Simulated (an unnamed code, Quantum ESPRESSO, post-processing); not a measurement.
# W2NOS MXene, 1 layer against a metal electrode, part 4 of 5

Wanted: the capacitance of W2NOS MXene, 1 layer by the effective screening medium.

Quantum ESPRESSO 7.5; plane-wave DFT, PBE, GBRV ultrasoft pseudopotentials; geometry by the unnamed code with PAW datasets.

So far. Step 5 (Ground state): The electrode's potential over the Fermi level goes from 4.753 to 6.002 eV, the far face's from 4.886 to 4.888 eV. Step 6 (Ground state: charge 0.0121 e): The electrode's potential over the Fermi level goes from 6.002 to 7.256 eV, the far face's from 4.888 to 4.888 eV.

### 7. Self-consistent run: charge 0.0242 e

q4.in reads:

```
&control
  prefix = 'q4'
  outdir = './out'
  pseudo_dir = './pseudo'
  calculation = 'scf'
  tprnfor = .true.
/
&system
  ibrav = 0
  nat = 5
  ntyp = 4
  ecutwfc = 40
  ecutrho = 200
  occupations = 'smearing'
  smearing = 'fd'
  degauss = 0.004
  assume_isolated = 'esm'
  esm_bc = 'bc3'
  tot_charge = 0.0242
/
&electrons
  conv_thr = 1e-08
  mixing_beta = 0.4
  electron_maxstep = 120
  mixing_mode = 'local-TF'
  startingpot = 'file'
/
ATOMIC_SPECIES
  S   32.0600  s_pbe_v1.4.uspp.F.UPF
  W   183.8400  w_pbe_v1.2.uspp.F.UPF
  N   14.0070  n_pbe_v1.2.uspp.F.UPF
  O   15.9990  o_pbe_v1.2.uspp.F.UPF
CELL_PARAMETERS angstrom
  2.94872239565834 -0.00000000000000 -0.00000000000000
  -1.47436119782917 2.55366850334823 0.00000000000000
  -0.00000000000000 0.00000000000000 21.36711137250000
ATOMIC_POSITIONS crystal
  S   0.333333333333 0.666666666667 0.006089096513
  W   0.666666666667 0.333333333333 0.084075595537
  N   0.000000000000 0.000000000000 0.157260517512
  W   0.333333333333 0.666666666667 0.219323670637
  O   0.666666666667 0.333333333333 0.274716291516
K_POINTS automatic
  24 24 1 0 0 0
```

Command:

```
$ cp -r out/q3.save out/q4.save
$ OMP_NUM_THREADS=1 mpirun -n 4 pw.x -nk 4 -in q4.in > q4.out
```

The log of the run:

```text
[banner, memory and clock lines left out]
Program PWSCF v.7.5 starts
[...]
Message from routine setup:
[...]
number of electrons       =        44.98
     number of Kohn-Sham states=           27
     kinetic-energy cutoff     =      40.0000  Ry
     charge density cutoff     =     200.0000  Ry
[...]
number of k points=    61  Fermi-Dirac smearing, width (Ry)=  0.0040
[...]
Dense  grid:    52081 G-vectors     FFT dimensions: (  25,  25, 192)
[...]
The initial density is read from file :
[...]
negative rho (up, down):  1.336E-01 0.000E+00
     Starting wfcs are   38 randomized atomic wfcs
[...]
negative rho (up, down):  1.336E-01 0.000E+00
[...]
estimated scf accuracy    <       0.15056273 Ry
[...]
negative rho (up, down):  1.335E-01 0.000E+00
[...]
estimated scf accuracy    <       0.03360935 Ry
[...]
negative rho (up, down):  1.334E-01 0.000E+00
[...]
estimated scf accuracy    <       0.00255840 Ry
[...]
negative rho (up, down):  1.334E-01 0.000E+00
[...]
estimated scf accuracy    <       0.00083608 Ry
[...]
negative rho (up, down):  1.334E-01 0.000E+00
[...]
estimated scf accuracy    <       0.00023999 Ry
[...]
negative rho (up, down):  1.333E-01 0.000E+00
[...]
estimated scf accuracy    <       0.00054981 Ry
[...]
negative rho (up, down):  1.332E-01 0.000E+00
[...]
estimated scf accuracy    <       0.00037867 Ry
[...]
negative rho (up, down):  1.333E-01 0.000E+00
[...]
estimated scf accuracy    <       0.00008753 Ry
[...]
negative rho (up, down):  1.332E-01 0.000E+00
[...]
estimated scf accuracy    <       0.00003676 Ry
[...]
negative rho (up, down):  1.333E-01 0.000E+00
[...]
estimated scf accuracy    <       0.00004586 Ry
[...]
negative rho (up, down):  1.334E-01 0.000E+00
[...]
estimated scf accuracy    <       0.00004793 Ry
[...]
negative rho (up, down):  1.334E-01 0.000E+00
[...]
estimated scf accuracy    <       0.00003125 Ry
[...]
negative rho (up, down):  1.335E-01 0.000E+00
[...]
estimated scf accuracy    <       0.00001879 Ry
[...]
negative rho (up, down):  1.334E-01 0.000E+00
[...]
estimated scf accuracy    <       0.00001352 Ry
[...]
negative rho (up, down):  1.334E-01 0.000E+00
[...]
estimated scf accuracy    <       0.00000541 Ry
[...]
negative rho (up, down):  1.335E-01 0.000E+00
[...]
estimated scf accuracy    <       0.00001421 Ry
[...]
negative rho (up, down):  1.335E-01 0.000E+00
[...]
estimated scf accuracy    <       0.00001246 Ry
[...]
negative rho (up, down):  1.335E-01 0.000E+00
[...]
estimated scf accuracy    <       0.00000979 Ry
[...]
negative rho (up, down):  1.335E-01 0.000E+00
[...]
estimated scf accuracy    <       0.00000771 Ry
[...]
negative rho (up, down):  1.335E-01 0.000E+00
[...]
estimated scf accuracy    <       0.00000729 Ry
[...]
negative rho (up, down):  1.335E-01 0.000E+00
[...]
estimated scf accuracy    <       0.00000182 Ry
[...]
negative rho (up, down):  1.335E-01 0.000E+00
[...]
estimated scf accuracy    <       0.00000068 Ry
[...]
negative rho (up, down):  1.335E-01 0.000E+00
[...]
estimated scf accuracy    <       0.00000161 Ry
[...]
negative rho (up, down):  1.336E-01 0.000E+00
[...]
estimated scf accuracy    <       0.00000254 Ry
[...]
negative rho (up, down):  1.336E-01 0.000E+00
[...]
estimated scf accuracy    <       0.00000055 Ry
[...]
negative rho (up, down):  1.336E-01 0.000E+00
[...]
estimated scf accuracy    <       0.00000012 Ry
[...]
negative rho (up, down):  1.336E-01 0.000E+00
[...]
estimated scf accuracy    <       0.00000004 Ry
[...]
negative rho (up, down):  1.336E-01 0.000E+00
[...]
estimated scf accuracy    <       0.00000004 Ry
[...]
negative rho (up, down):  1.336E-01 0.000E+00
[...]
estimated scf accuracy    <       0.00000002 Ry
[...]
negative rho (up, down):  1.336E-01 0.000E+00
[...]
the Fermi energy is    -8.5156 ev
!    total energy              =    -394.84185648 Ry
     estimated scf accuracy    <          1.3E-09 Ry
     smearing contrib. (-TS)   =      -0.00181548 Ry
     internal energy E=F+TS    =    -394.84004100 Ry
[...]
one-electron contribution =  -22860.85927257 Ry
     hartree contribution      =   11414.34096265 Ry
     xc contribution           =    -103.64884610 Ry
     ewald contribution        =   11155.32711502 Ry
     convergence has been achieved in  30 iterations
     negative rho (up, down):  1.336E-01 0.000E+00
[...]
Total force =     0.007500     Total SCF correction =     0.000091
[...]
```

Read from the output:

| Quantity | Value |
| --- | --- |
| Fermi energy | -8.516 eV |
| vacuum line at the lower end of the cell, over the Fermi level | 4.891 eV |
| slope of the potential above | 0.5806 eV/Å |
| vacuum line at the upper end of the cell, over the Fermi level | 8.515 eV |

The electrode's potential over the Fermi level goes from 7.256 to 8.515 eV, the far face's from 4.888 to 4.891 eV.

### 8. SCF with pw.x: charge 0.0485 e

q5.in is the input of step 7 with these lines changed:

```diff
@@ -1,3 +1,3 @@
 &control
-  prefix = 'q4'
+  prefix = 'q5'
   outdir = './out'
@@ -18,3 +18,3 @@
   esm_bc = 'bc3'
-  tot_charge = 0.0242
+  tot_charge = 0.0485
 /
```

Command:

```
$ cp -r out/q4.save out/q5.save
$ OMP_NUM_THREADS=1 mpirun -n 4 pw.x -nk 4 -in q5.in > q5.out
```

The log of the run:

```text
[banner, memory and clock lines left out]
Program PWSCF v.7.5 starts
[...]
Message from routine setup:
[...]
number of electrons       =        44.95
     number of Kohn-Sham states=           27
     kinetic-energy cutoff     =      40.0000  Ry
     charge density cutoff     =     200.0000  Ry
[...]
number of k points=    61  Fermi-Dirac smearing, width (Ry)=  0.0040
[...]
Dense  grid:    52081 G-vectors     FFT dimensions: (  25,  25, 192)
[...]
The initial density is read from file :
[...]
negative rho (up, down):  1.335E-01 0.000E+00
     Starting wfcs are   38 randomized atomic wfcs
[...]
negative rho (up, down):  1.336E-01 0.000E+00
[...]
estimated scf accuracy    <       0.62025622 Ry
[...]
negative rho (up, down):  1.336E-01 0.000E+00
[...]
estimated scf accuracy    <       0.12807471 Ry
[...]
negative rho (up, down):  1.336E-01 0.000E+00
[...]
estimated scf accuracy    <       0.01226224 Ry
[...]
negative rho (up, down):  1.336E-01 0.000E+00
[...]
estimated scf accuracy    <       0.00450019 Ry
[...]
negative rho (up, down):  1.335E-01 0.000E+00
[...]
estimated scf accuracy    <       0.00099562 Ry
[...]
negative rho (up, down):  1.334E-01 0.000E+00
[...]
estimated scf accuracy    <       0.00030737 Ry
[...]
negative rho (up, down):  1.332E-01 0.000E+00
[...]
estimated scf accuracy    <       0.00082528 Ry
[...]
negative rho (up, down):  1.331E-01 0.000E+00
[...]
estimated scf accuracy    <       0.00073720 Ry
[...]
negative rho (up, down):  1.329E-01 0.000E+00
[...]
estimated scf accuracy    <       0.00021897 Ry
[...]
negative rho (up, down):  1.330E-01 0.000E+00
[...]
estimated scf accuracy    <       0.00006132 Ry
[...]
negative rho (up, down):  1.331E-01 0.000E+00
[...]
estimated scf accuracy    <       0.00020693 Ry
[...]
negative rho (up, down):  1.334E-01 0.000E+00
[...]
estimated scf accuracy    <       0.00018445 Ry
[...]
negative rho (up, down):  1.332E-01 0.000E+00
[...]
estimated scf accuracy    <       0.00014948 Ry
[...]
negative rho (up, down):  1.334E-01 0.000E+00
[...]
estimated scf accuracy    <       0.00002359 Ry
[...]
negative rho (up, down):  1.334E-01 0.000E+00
[...]
estimated scf accuracy    <       0.00001637 Ry
[...]
negative rho (up, down):  1.335E-01 0.000E+00
[...]
estimated scf accuracy    <       0.00001028 Ry
[...]
negative rho (up, down):  1.335E-01 0.000E+00
[...]
estimated scf accuracy    <       0.00000411 Ry
[...]
negative rho (up, down):  1.335E-01 0.000E+00
[...]
estimated scf accuracy    <       0.00000200 Ry
[...]
negative rho (up, down):  1.335E-01 0.000E+00
[...]
estimated scf accuracy    <       0.00000133 Ry
[...]
negative rho (up, down):  1.336E-01 0.000E+00
[...]
estimated scf accuracy    <       0.00000112 Ry
[...]
negative rho (up, down):  1.336E-01 0.000E+00
[...]
estimated scf accuracy    <       0.00000071 Ry
[...]
negative rho (up, down):  1.336E-01 0.000E+00
[...]
estimated scf accuracy    <       0.00000005 Ry
[...]
negative rho (up, down):  1.336E-01 0.000E+00
[...]
estimated scf accuracy    <       0.00000009 Ry
[...]
negative rho (up, down):  1.336E-01 0.000E+00
[...]
estimated scf accuracy    <       0.00000004 Ry
[...]
negative rho (up, down):  1.336E-01 0.000E+00
[...]
the Fermi energy is   -11.0559 ev
!    total energy              =    -394.82437600 Ry
     estimated scf accuracy    <          6.3E-09 Ry
     smearing contrib. (-TS)   =      -0.00177249 Ry
     internal energy E=F+TS    =    -394.82260351 Ry
[...]
one-electron contribution =  -22852.50201315 Ry
     hartree contribution      =   11405.98070577 Ry
     xc contribution           =    -103.62841115 Ry
     ewald contribution        =   11155.32711502 Ry
     convergence has been achieved in  25 iterations
     negative rho (up, down):  1.336E-01 0.000E+00
[...]
Total force =     0.016166     Total SCF correction =     0.000572
[...]
```

This step gave:

| Item | Value |
| --- | --- |
| Fermi energy | -11.06 eV |
| vacuum line at the lower end of the cell, over the Fermi level | 4.896 eV |
| slope of the potential above | 1.164 eV/Å |
| vacuum line at the upper end of the cell, over the Fermi level | 11.06 eV |

The electrode's potential over the Fermi level goes from 8.515 to 11.055 eV, the far face's from 4.891 to 4.896 eV.

Gauss's law asks for a slope of 180.95 q/A = 1.165 eV/Å in the gap; the run gives 1.164.

Each curve counts from the Fermi level of its own run.

The potential energy (potential at -0.0242 e) oscillates, so the rows of the table below give means over windows of 2 Å about each position, cut where the curve ends. Its maxima inside the range that stand out by 2 % of the span (Å: eV): 0.9: -6.81, 2.8: -5.05, 3.8: -8.65, 7.2: 5.33. Its minima: 0.1: -17.0, 1.8: -15.5, 3.3: -11.6, 4.7: -16.3.

The runs together. Potential energy against z; means over each step:

```tsv
z (Å)	potential at -0.0242 e (eV)	potential at -0.0121 e (eV)	potential at 0 e (eV)	potential at 0.0121 e (eV)	potential at 0.0242 e (eV)	potential at 0.0485 e (eV)
-10	4.89	4.89	4.89	4.89	4.89	4.90
-8	4.89	4.89	4.89	4.89	4.89	4.90
-6	4.89	4.89	4.89	4.89	4.89	4.90
-4	4.89	4.88	4.89	4.89	4.89	4.90
-2	4.61	4.61	4.61	4.61	4.62	4.62
0	-8.33	-8.33	-8.33	-8.33	-8.33	-8.32
2	-10.9	-10.9	-10.9	-10.9	-10.9	-10.9
4	-12.1	-12.1	-12.1	-12.1	-12.1	-12.1
6	-4.73	-4.67	-4.61	-4.54	-4.48	-4.35
8	5.01	5.47	5.95	6.43	6.91	7.89
10	4.03	5.01	6.00	6.99	7.99	10.0
```

### 9. Potential against charge, and the capacitance

This step gave:

```
mean capacitance (straight-line fit) : 2.050 μF/cm²
effective gap ε₀/C                   : 4.319 Å
```

The electrode's potential less the Fermi level by charge of the slab:

```tsv
charge of the slab (1e13 e/cm²)	electrode's potential less the Fermi level (eV)
-3.21	3.51
-1.61	4.75
0.00	6.00
1.61	7.26
3.21	8.52
6.44	11.1
```

Table of differential capacitance by charge of the slab:

```tsv
charge of the slab (1e13 e/cm²)	differential capacitance (μF/cm²)
-2.41	2.07
-0.80	2.06
0.80	2.05
2.41	2.04
4.83	2.04
```

(Continued in part 5 of 5.)

[Logs are printed without paths, hosts, clocks, repeated set-up lines and the standing remarks that a program may print on its own settings, such as how far it seeks lower states.]

[Hosts, paths, dates, database ids (printed as entryN), source tags and the programs' standing remarks are cut or masked in the printed files.]

[Maps of the electrostatic potential energy from the unnamed code leave out the sawtooth potential of an applied field or a dipole correction, so their vacuum need not be flat; planar profiles and work functions include it.]
